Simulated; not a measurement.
**NO on Pt(100): change of the work function**

Wanted: Δφ(θ) for NO/Pt(100), starting from the bridge site.

Calculated with an electronic-structure code; plane-wave DFT, PBE-D3(BJ), built-in PAW, in the first sound run; inputs show where later runs differ.

## Step 1: Set-up

The cell holds 4 atoms: 4 Pt. Cell: a = 2.772 Å, b = 2.772 Å, c = 23.880 Å, α = 90.0°, β = 90.0°, γ = 90.0°. Vacuum lies along c.

## Step 2: The clean slab

The bare slab comes first, as the zero from which every change is counted. The two lowest layers are held at bulk places and the upper ones relax. The dipole correction removes the false field that a one-sided slab makes across the periodic vacuum, so each face gets a flat vacuum level of its own.

File input.yaml:

```yaml
crystal:
  lattice:
    - [2.7718585823, 0.0, 0.0]
    - [0.0, 2.7718585823, 0.0]
    - [0.0, 0.0, 23.88]
  atoms:
    - { symbol: Pt, position: [0.5, 0.5, 0.3768844221] }
    - { symbol: Pt, position: [0.0, 0.0, 0.458961474] }
    - { symbol: Pt, position: [0.5, 0.5, 0.541038526] }
    - { symbol: Pt, position: [0.0, 0.0, 0.6231155779] }
kpoints:
  mp_grid: { grid: [11, 11, 1] }
hamiltonian:
  xc: pbe
  dispersion: d3bj
scf:
  occupations: { method: fermi_dirac, width: 0.1 }
  convergence: { dr2_threshold: 1.0e-08 }
efield:
  axis: 3
  dipole_correction: true
  ramp_position: 0.97
  ramp_width: 0.06
relax:
  f_tol: 0.02
  max_steps: 60
  constraints: [{ sites: [0, 1] }]
output:
  write_potential: true
  write_density: true
  volumetric_format: npy
```

Command:

```
$ dft run input.yaml --threads 4 --pin off --max-ram 12288MiB --backend cpu --events-out ev --progress --plain --runs-dir out
```

Numbers of over 12 decimals in the logs are rounded to 6 here.

The program printed:

```text
Engine: dft, aarch64-unknown-linux-gnu
Pseudopotentials: kind: paw
Pseudopotential: Pt, paw, valence charge 18, recommended cutoff 420 eV (normal), Pt.paw
Functional definition: PBE
  parameter kappa = 0.804
  parameter beta = 0.066725
  exchange = pbe_x(kappa = kappa, mu = beta*pi^2/3)
  correlation = pbe_c(beta = beta)
Crystal: 4 atoms, lattice volume = 183.475 Å³
Basis set: ecut = 420 eV, 3659 PW (Γ), exchange–correlation on 40×40×320 points (8 copies of the dense FFT grid, shifted against one another)
Bands: 44, of which v1, the nominal top of the filled ones, is band 36 counted from 1 (35 counted from 0)
Symmetry: 8 space group operations
k-points: 21 of 121
Non-local potential: Pt, projectors of the file, l = 0: 3, l = 1: 2, l = 2: 2, l = 3: 1
PAW form: soft (Blöchl's): semilocal exchange-correlation on the pseudo side does not see the compensation charge
PAW one-centre angular grid: Pt, 590 points (default); XC on 64 Gauss nodes
Initial density: superposition of atomic densities (neutral atoms: chi_scale 0, normalization atom), corrected by the library's trained network
Initial wavefunctions: pseudopotential atomic-orbital guess
Functional: x = pbe(κ = 0.804, μ = 0.219515), c = pbe(β = 0.066725)
SCF iter   1: F=—  HF=-50092.639717 eV  |F-HF|=—  |Δ(HF+E_count)|=         —  Δρ=7.64e-3  dr2=5.63e-1  ethr=1.77e-3  p=0.000 e·Å  D=1.04e-13 V/Å  ΔV_dip=-0.00 eV  dr2_dipole=2.03e-7  V_vac-E_F(+/−)=5.20/5.20 eV  ⟨swp⟩=8.1  Hψ=4193  notcnv=0  defer=7
efield: sawtooth ramp at fractional position 0.9700 (set: `efield.ramp_position`, or a place that a band, a saddle search or an elastic batch's reference lends), width 0.0600; the density the first Hamiltonian is built on has a dipole p = 0.000 e·Å; the dipole correction subtracts the counter field D = 1.04e-13 V/Å, which shifts the + side's vacuum level by -0.00 eV against the − side's; the planar-averaged density in the ramp window peaks in size at 3.8e-6 e/Å³
preconditioner: auto → LDOS  [metal: Δε(μ)=0.027 eV  Ē_g=7.419 eV  σ=0.100 eV  W_gap=0.07  n_scr=36 (ndim 8)  ℏωp=17.3 eV  f_vac=0.607  D(μ)=6.83/eV (n_scr^D=54)  β→1.0]
SCF iter   2: F=—  HF=-50092.624894 eV  |F-HF|=—  |Δ(HF+E_count)|=   1.48e-2  Δρ=5.14e-3  dr2=8.78e-2  ethr=7.81e-4  p=0.000 e·Å  D=7.48e-6 V/Å  ΔV_dip=-0.00 eV  dr2_dipole=1.27e-7  V_vac-E_F(+/−)=5.66/5.66 eV  ⟨swp⟩=2.5  Hψ=1298  notcnv=0  defer=18
SCF iter   3: F=—  HF=-50092.617612 eV  |F-HF|=—  |Δ(HF+E_count)|=   7.28e-3  Δρ=1.87e-3  dr2=6.56e-2  ethr=1.22e-4  p=-0.000 e·Å  D=-1.56e-6 V/Å  ΔV_dip=0.00 eV  dr2_dipole=2.72e-8  V_vac-E_F(+/−)=5.54/5.54 eV  ⟨swp⟩=2.0  Hψ=1450  notcnv=0  defer=18
SCF iter   4: F=—  HF=-50092.613402 eV  |F-HF|=—  |Δ(HF+E_count)|=   4.21e-3  Δρ=7.21e-4  dr2=1.55e-3  ethr=9.11e-5  p=-0.000 e·Å  D=-2.46e-7 V/Å  ΔV_dip=0.00 eV  dr2_dipole=2.47e-9  V_vac-E_F(+/−)=5.66/5.66 eV  ⟨swp⟩=2.1  Hψ=1146  notcnv=0  defer=18
SCF iter   5: F=—  HF=-50092.613491 eV  |F-HF|=—  |Δ(HF+E_count)|=   8.89e-5  Δρ=2.63e-4  dr2=1.27e-4  ethr=2.15e-6  p=0.000 e·Å  D=2.77e-7 V/Å  ΔV_dip=-0.00 eV  dr2_dipole=1.15e-10  V_vac-E_F(+/−)=5.64/5.64 eV  ⟨swp⟩=2.3  Hψ=1458  notcnv=0  defer=18
SCF iter   6: F=—  HF=-50092.613515 eV  |F-HF|=—  |Δ(HF+E_count)|=   2.48e-5  Δρ=6.53e-5  dr2=1.86e-5  ethr=1.76e-7  p=0.000 e·Å  D=1.37e-7 V/Å  ΔV_dip=-0.00 eV  dr2_dipole=4.44e-14  V_vac-E_F(+/−)=5.64/5.64 eV  ⟨swp⟩=2.1  Hψ=1387  notcnv=0  defer=18
SCF iter   7: F=—  HF=-50092.613541 eV  |F-HF|=—  |Δ(HF+E_count)|=   2.60e-5  Δρ=2.13e-5  dr2=6.23e-7  ethr=2.59e-8  p=0.000 e·Å  D=6.59e-8 V/Å  ΔV_dip=-0.00 eV  dr2_dipole=4.56e-12  V_vac-E_F(+/−)=5.64/5.64 eV  ⟨swp⟩=2.1  Hψ=1349  notcnv=0  defer=18
SCF iter   8: F=—  HF=-50092.613541 eV  |F-HF|=—  |Δ(HF+E_count)|=   3.55e-7  Δρ=5.49e-6  dr2=1.26e-7  ethr=8.66e-10  p=0.000 e·Å  D=2.23e-8 V/Å  ΔV_dip=-0.00 eV  dr2_dipole=8.39e-13  V_vac-E_F(+/−)=5.64/5.64 eV  ⟨swp⟩=2.8  Hψ=1695  notcnv=0  defer=18
SCF iter   9: F=-50092.613541 eV  HF=-50092.613541 eV  |F-HF|=7.06e-9  |Δ(HF+E_count)|=   4.63e-8  Δρ=1.32e-6  dr2=4.66e-9  ethr=1.39e-11  p=0.000 e·Å  D=1.51e-8 V/Å  ΔV_dip=-0.00 eV  dr2_dipole=1.58e-13  V_vac-E_F(+/−)=5.64/5.64 eV  ⟨swp⟩=8.6  Hψ=7139  notcnv=0
SCF 1 converged in 9 iterations: F = -50092.613541 eV  dr2 = 4.66e-9
  greatest PAW one-centre occupation: 1.000 electrons in one spin orbital (limit 2), on the Pt atom at site 1 (counted from 0), in its partial waves of l = 0
relax step   1: F+E_penalty+E_count = -50092.61354111 eV  Δ(F+E_penalty+E_count) = +0.000e0 eV  max|allowed force component| = 1.325e-1 eV/Å  Δτ_max = 0.0000 Å  (9 SCF iters, accepted)
Initial density: handed on by an earlier stage of this run
Initial wavefunctions: those handed on with the density
iter 1 solved again at ethr=1.44e-4 eV; its pass at ethr=3.10e-3 eV (dr2=1.03e-1 eV) is discarded
SCF iter   1: F=—  HF=-50092.615176 eV  |F-HF|=—  |Δ(HF+E_count)|=         —  Δρ=2.67e-3  dr2=9.84e-2  ethr=1.44e-4  p=0.000 e·Å  D=1.64e-8 V/Å  ΔV_dip=-0.00 eV  dr2_dipole=3.00e-2  V_vac-E_F(+/−)=5.62/5.62 eV  ⟨swp⟩=1.5  Hψ=2547  notcnv=0  defer=18
efield: sawtooth ramp at fractional position 0.9700 (set: `efield.ramp_position`, or a place that a band, a saddle search or an elastic batch's reference lends), width 0.0600; the density the first Hamiltonian is built on has a dipole p = 0.000 e·Å; the dipole correction subtracts the counter field D = 1.64e-8 V/Å, which shifts the + side's vacuum level by -0.00 eV against the − side's; the planar-averaged density in the ramp window peaks in size at 1.0e-6 e/Å³
preconditioner: auto → LDOS  [metal: Δε(μ)=0.011 eV  Ē_g=7.555 eV  σ=0.100 eV  W_gap=0.03  n_scr=36 (ndim 8)  ℏωp=17.3 eV  f_vac=0.608  D(μ)=6.77/eV (n_scr^D=54)  β→1.0]
SCF iter   2: F=—  HF=-50092.614157 eV  |F-HF|=—  |Δ(HF+E_count)|=   1.02e-3  Δρ=9.05e-4  dr2=6.14e-3  ethr=1.37e-4  p=-0.001 e·Å  D=-1.24e-3 V/Å  ΔV_dip=0.03 eV  dr2_dipole=1.28e-3  V_vac-E_F(+/−)=5.66/5.63 eV  ⟨swp⟩=2.0  Hψ=1027  notcnv=0  defer=18
SCF iter   3: F=—  HF=-50092.613301 eV  |F-HF|=—  |Δ(HF+E_count)|=   8.56e-4  Δρ=6.02e-4  dr2=1.68e-3  ethr=8.53e-6  p=0.001 e·Å  D=1.43e-3 V/Å  ΔV_dip=-0.03 eV  dr2_dipole=3.28e-6  V_vac-E_F(+/−)=5.60/5.64 eV  ⟨swp⟩=2.8  Hψ=1677  notcnv=0  defer=18
SCF iter   4: F=—  HF=-50092.613025 eV  |F-HF|=—  |Δ(HF+E_count)|=   2.77e-4  Δρ=1.22e-4  dr2=9.45e-5  ethr=2.34e-6  p=0.000 e·Å  D=3.85e-4 V/Å  ΔV_dip=-0.01 eV  dr2_dipole=4.25e-7  V_vac-E_F(+/−)=5.63/5.64 eV  ⟨swp⟩=2.0  Hψ=1390  notcnv=0  defer=18
SCF iter   5: F=—  HF=-50092.613052 eV  |F-HF|=—  |Δ(HF+E_count)|=   2.78e-5  Δρ=7.13e-5  dr2=4.11e-5  ethr=1.31e-7  p=0.000 e·Å  D=3.99e-4 V/Å  ΔV_dip=-0.01 eV  dr2_dipole=1.25e-8  V_vac-E_F(+/−)=5.63/5.63 eV  ⟨swp⟩=2.0  Hψ=1282  notcnv=0  defer=18
SCF iter   6: F=—  HF=-50092.613049 eV  |F-HF|=—  |Δ(HF+E_count)|=   3.74e-6  Δρ=2.90e-5  dr2=5.06e-6  ethr=5.71e-8  p=0.000 e·Å  D=3.63e-4 V/Å  ΔV_dip=-0.01 eV  dr2_dipole=6.81e-12  V_vac-E_F(+/−)=5.63/5.63 eV  ⟨swp⟩=1.1  Hψ=911  notcnv=0  defer=18
SCF iter   7: F=—  HF=-50092.613049 eV  |F-HF|=—  |Δ(HF+E_count)|=   6.12e-7  Δρ=9.72e-6  dr2=5.22e-7  ethr=7.03e-9  p=0.000 e·Å  D=3.68e-4 V/Å  ΔV_dip=-0.01 eV  dr2_dipole=2.10e-9  V_vac-E_F(+/−)=5.63/5.63 eV  ⟨swp⟩=1.5  Hψ=1085  notcnv=0  defer=18
SCF iter   8: F=-50092.613050 eV  HF=-50092.613050 eV  |F-HF|=2.47e-8  |Δ(HF+E_count)|=   2.89e-7  Δρ=2.38e-6  dr2=9.37e-9  ethr=1.39e-11  p=0.000 e·Å  D=3.68e-4 V/Å  ΔV_dip=-0.01 eV  dr2_dipole=5.95e-11  V_vac-E_F(+/−)=5.63/5.63 eV  ⟨swp⟩=9.6  Hψ=7466  notcnv=0
SCF 2 converged in 8 iterations: F = -50092.613050 eV  dr2 = 9.37e-9
  greatest PAW one-centre occupation: 1.000 electrons in one spin orbital (limit 2), on the Pt atom at site 2 (counted from 0), in its partial waves of l = 0
relax step   2: F+E_penalty+E_count = -50092.61304955 eV  Δ(F+E_penalty+E_count) = +4.916e-4 eV  max|allowed force component| = 1.615e-1 eV/Å  Δτ_max = 0.0370 Å  (8 SCF iters, rejected (line search))
SCF iter   1: F=—  HF=-50092.615194 eV  |F-HF|=—  |Δ(HF+E_count)|=         —  Δρ=1.37e-3  dr2=2.54e-2  ethr=3.85e-4  p=0.000 e·Å  D=3.68e-4 V/Å  ΔV_dip=-0.01 eV  dr2_dipole=7.68e-3  V_vac-E_F(+/−)=5.63/5.64 eV  ⟨swp⟩=2.7  Hψ=1430  notcnv=0  defer=18
efield: sawtooth ramp at fractional position 0.9700 (set: `efield.ramp_position`, or a place that a band, a saddle search or an elastic batch's reference lends), width 0.0600; the density the first Hamiltonian is built on has a dipole p = 0.000 e·Å; the dipole correction subtracts the counter field D = 3.68e-4 V/Å, which shifts the + side's vacuum level by -0.01 eV against the − side's; the planar-averaged density in the ramp window peaks in size at 5.0e-7 e/Å³
preconditioner: auto → LDOS  [metal: Δε(μ)=0.002 eV  Ē_g=7.539 eV  σ=0.100 eV  W_gap=0.01  n_scr=36 (ndim 8)  ℏωp=17.3 eV  f_vac=0.608  D(μ)=6.85/eV (n_scr^D=54)  β→1.0]
SCF iter   2: F=—  HF=-50092.615024 eV  |F-HF|=—  |Δ(HF+E_count)|=   1.70e-4  Δρ=4.81e-4  dr2=1.76e-3  ethr=3.53e-5  p=0.001 e·Å  D=1.31e-3 V/Å  ΔV_dip=-0.03 eV  dr2_dipole=4.11e-4  V_vac-E_F(+/−)=5.61/5.64 eV  ⟨swp⟩=1.8  Hψ=1143  notcnv=0  defer=18
SCF iter   3: F=—  HF=-50092.614763 eV  |F-HF|=—  |Δ(HF+E_count)|=   2.61e-4  Δρ=3.01e-4  dr2=4.52e-4  ethr=2.45e-6  p=-0.000 e·Å  D=-3.26e-4 V/Å  ΔV_dip=0.01 eV  dr2_dipole=7.89e-9  V_vac-E_F(+/−)=5.64/5.63 eV  ⟨swp⟩=3.0  Hψ=1692  notcnv=0  defer=18
SCF iter   4: F=—  HF=-50092.614697 eV  |F-HF|=—  |Δ(HF+E_count)|=   6.59e-5  Δρ=6.00e-5  dr2=1.90e-5  ethr=6.28e-7  p=0.000 e·Å  D=1.94e-4 V/Å  ΔV_dip=-0.00 eV  dr2_dipole=8.55e-8  V_vac-E_F(+/−)=5.63/5.63 eV  ⟨swp⟩=2.0  Hψ=1342  notcnv=0  defer=18
SCF iter   5: F=—  HF=-50092.614715 eV  |F-HF|=—  |Δ(HF+E_count)|=   1.73e-5  Δρ=3.23e-5  dr2=8.76e-6  ethr=2.64e-8  p=0.000 e·Å  D=1.83e-4 V/Å  ΔV_dip=-0.00 eV  dr2_dipole=3.68e-11  V_vac-E_F(+/−)=5.63/5.63 eV  ⟨swp⟩=2.1  Hψ=1346  notcnv=0  defer=18
SCF iter   6: F=—  HF=-50092.614718 eV  |F-HF|=—  |Δ(HF+E_count)|=   3.68e-6  Δρ=1.65e-5  dr2=1.62e-6  ethr=1.22e-8  p=0.000 e·Å  D=1.86e-4 V/Å  ΔV_dip=-0.00 eV  dr2_dipole=1.51e-11  V_vac-E_F(+/−)=5.63/5.64 eV  ⟨swp⟩=1.1  Hψ=913  notcnv=0  defer=18
SCF iter   7: F=—  HF=-50092.614719 eV  |F-HF|=—  |Δ(HF+E_count)|=   1.42e-7  Δρ=5.51e-6  dr2=1.99e-7  ethr=2.26e-9  p=0.000 e·Å  D=1.78e-4 V/Å  ΔV_dip=-0.00 eV  dr2_dipole=2.72e-11  V_vac-E_F(+/−)=5.63/5.63 eV  ⟨swp⟩=1.5  Hψ=1046  notcnv=0  defer=18
SCF iter   8: F=-50092.614719 eV  HF=-50092.614719 eV  |F-HF|=1.56e-8  |Δ(HF+E_count)|=   9.20e-8  Δρ=1.21e-6  dr2=2.01e-9  ethr=1.39e-11  p=0.000 e·Å  D=1.77e-4 V/Å  ΔV_dip=-0.00 eV  dr2_dipole=6.79e-12  V_vac-E_F(+/−)=5.63/5.64 eV  ⟨swp⟩=9.2  Hψ=7137  notcnv=0
SCF 3 converged in 8 iterations: F = -50092.614719 eV  dr2 = 2.01e-9
relax step   3: F+E_penalty+E_count = -50092.61471865 eV  Δ(F+E_penalty+E_count) = -1.178e-3 eV  max|allowed force component| = 4.617e-3 eV/Å  Δτ_max = 0.0174 Å  (8 SCF iters, accepted)
NSCF: frozen V_eff on 21 k-points
the band table was solved once a step of the walk had ended and its energy, with any forces and stress, was formed, with the checks that follow a solve (5041 applications of the Hamiltonian). They found nothing against the state; the energy, forces and stress were not computed again (output.eigenvalues in the input reference)
WARN: The input density's exchange-correlation potential varies sharply where the density is thin. Do not read a vacuum level from v_tot or v_xc, or from such a field of the output density. On a cell that repeats whose density bears no net charge and no dipole along the vacuum's axis use v_es (v_loc + v_h of the components); under efield.dipole_correction with no amplitude use v_es + v_field, which holds any external [...]
SCF converged after 8 iterations
Free energy (F): -50092.614719 eV
Harris-Foulkes:  -50092.614719 eV  (|F-HF|=1.56e-8)
Internal energy: -50092.394362 eV  (E = F + TS)
E sigma→0 (E₀):  -50092.504540 eV
Entropy (-TS):   -0.220357 eV (-55.089 meV/atom)
Fermi energy:    3.875775 eV
Dipole field:    D = 0.000181 V/Å  (p = 0.000183 e·Å, saw-weighted, corrected)
Work function:   Φ+ = 5.6308 eV   Φ− = 5.6351 eV
Levels:          The Fermi level and band energies are counted from a zero that moves with the ramp; work functions are not
--- Per-component energies (eV) ---
  E_band       = -1891.450624
  E_kinetic    = 2548.085949
  E_local      = -117810.005323  (includes V_loc(G=0)·N_el)
  E_nonlocal   = 800.964275
  E_hartree    = 57465.962893
  E_xc         = -1044.439283
  E_vxc        = -1207.550825  (∫ρ·V_xc dr)
  E_paw        = -37816.522489  (= ΣΔE_a)
  E_vpaw       = -1154.870800  (= ΣTr[D̂ρ^β])
  E_aug_tail   = 0.000795  (compensation charges beyond the density's cutoff)
  E_efield     = 0.000000  (sawtooth field / dipole correction)
  E_vefield    = 0.000053  (∫n·V_field dr)
  E_ewald      = 45765.752972
  E_disp       = -2.194152  (pairwise vdW)
  E_smearing   = -0.220357  (= −TS)
  E_closure    = 0.000000  (closes the sum)
  Σ components = -50092.614719   (vs F -50092.614719, Δ=0.00e0)
--- Forces (eV/Å), atoms counted from 1 ---
  atom   1  Pt     0.00000000     0.00000000     0.12692941
  atom   2  Pt    -0.00000000     0.00000000    -0.12672455
  atom   3  Pt    -0.00000000     0.00000000    -0.00461678
  atom   4  Pt     0.00000000     0.00000000     0.00442230
  max |Σ_I F_I| component: 1.04e-5 eV/Å
--- Band table (eV; the first three rows and the last of 21) ---
  k-point 0: bands = [... 32 lower, 3.1041, 3.1873, 3.1873, 3.8242, 4.0159, 4.1430, 4.1430, 4.1601, ... 4 higher]
  k-point 1: bands = [... 32 lower, 2.6672, 2.7102, 3.4748, 3.5575, 3.6195, 3.8908, 4.2121, 4.8175, ... 4 higher]
  k-point 2: bands = [... 32 lower, 2.3928, 2.4628, 3.3310, 3.3677, 3.5157, 3.8772, 4.1869, 5.8363, ... 4 higher]
  k-point 20: bands = [... 32 lower, 4.0553, 4.2082, 4.6749, 4.7829, 6.5536, 7.6994, 9.0937, 10.3782, ... 4 higher]
--- Relaxed structure (3 steps of the walk, 2 accepted, 0 SCFs on fresh bases) ---
  F+E_penalty+E_count = -50092.61471865 eV   max|allowed force component| = 4.617e-3 eV/Å
  atoms:
    - { symbol: Pt, position: [0.5, 0.5, 0.3768844221] }
    - { symbol: Pt, position: [0.0, 0.0, 0.458961474] }
    - { symbol: Pt, position: [0.5, 0.5, 0.541085] }
    - { symbol: Pt, position: [0, 0.0, 0.622388] }
```

Elapsed: 15 s, on 4 threads of Arm Neoverse V1, shared host; peak memory 0.58 GiB.

Step by step:

| step | energy less that of the first step (eV) | largest force component (eV/Å) |
| --- | --- | --- |
| 1 | 0.0000 | 0.1325 |
| 2 | 0.0005 | 0.1615 |
| 3 | -0.0012 | 0.0046 |

Relaxation step 2 was tried and not accepted.

The run keeps the 8 symmetry operations that it works with, so distortions that break them were not tested.

The atoms that moved most (Å):

| atom | dx | dy | dz | length |
| --- | --- | --- | --- | --- |
| Pt4 | 0.000 | 0.000 | -0.017 | 0.017 |

Final coordinates:

```xyz
4
Lattice="2.7719 0.0000 0.0000 0.0000 2.7719 0.0000 0.0000 0.0000 23.8800" Properties=species:S:1:pos:R:3
Pt    1.3859    1.3859    9.0000
Pt    0.0000    0.0000   10.9600
Pt    1.3859    1.3859   12.9211
Pt    0.0000    0.0000   14.8626
```

This step gave:

```
energy at zero smearing   : -50092.5045 eV
work function, upper face : 5.631 eV
dipole along the normal   : 1.83e-4 e·Å
```

Running mean over 1.96 Å of the planar mean; the ramp of the sawtooth is left out. Electron's electrostatic potential energy less the Fermi level against z:

| z (Å) | electron's electrostatic potential energy less the Fermi level (eV) |
| --- | --- |
| 3 | 5.64 |
| 4 | 5.63 |
| 5 | 5.63 |
| 6 | 5.59 |
| 7 | 4.94 |
| 8 | -3.04 |
| 9 | -11.3 |
| 10 | -12.0 |
| 11 | -12.2 |
| 12 | -12.3 |
| 13 | -12.3 |
| 14 | -12.2 |
| 15 | -11.0 |
| 16 | -1.31 |
| 17 | 5.16 |
| 18 | 5.60 |
| 19 | 5.63 |
| 20 | 5.63 |

The relaxation took 3 steps and lowered the energy by 0.0012 eV; the largest force on the free atoms ends at 0.0046 eV/Å.

The work function of the upper face is 5.63 eV.

(Part 1 of 5 ends here.)

[Logs are printed without paths, hosts, clocks, repeated set-up lines and the standing remarks that a program may print on its own settings, such as how far it seeks lower states.]

[Hosts, paths, dates, database ids (printed as entryN), source tags and the programs' standing remarks are cut or masked in the printed files.]

[Maps of the electrostatic potential energy from the program leave out the sawtooth potential of an applied field or a dipole correction, so their vacuum need not be flat; planar profiles and work functions include it.]
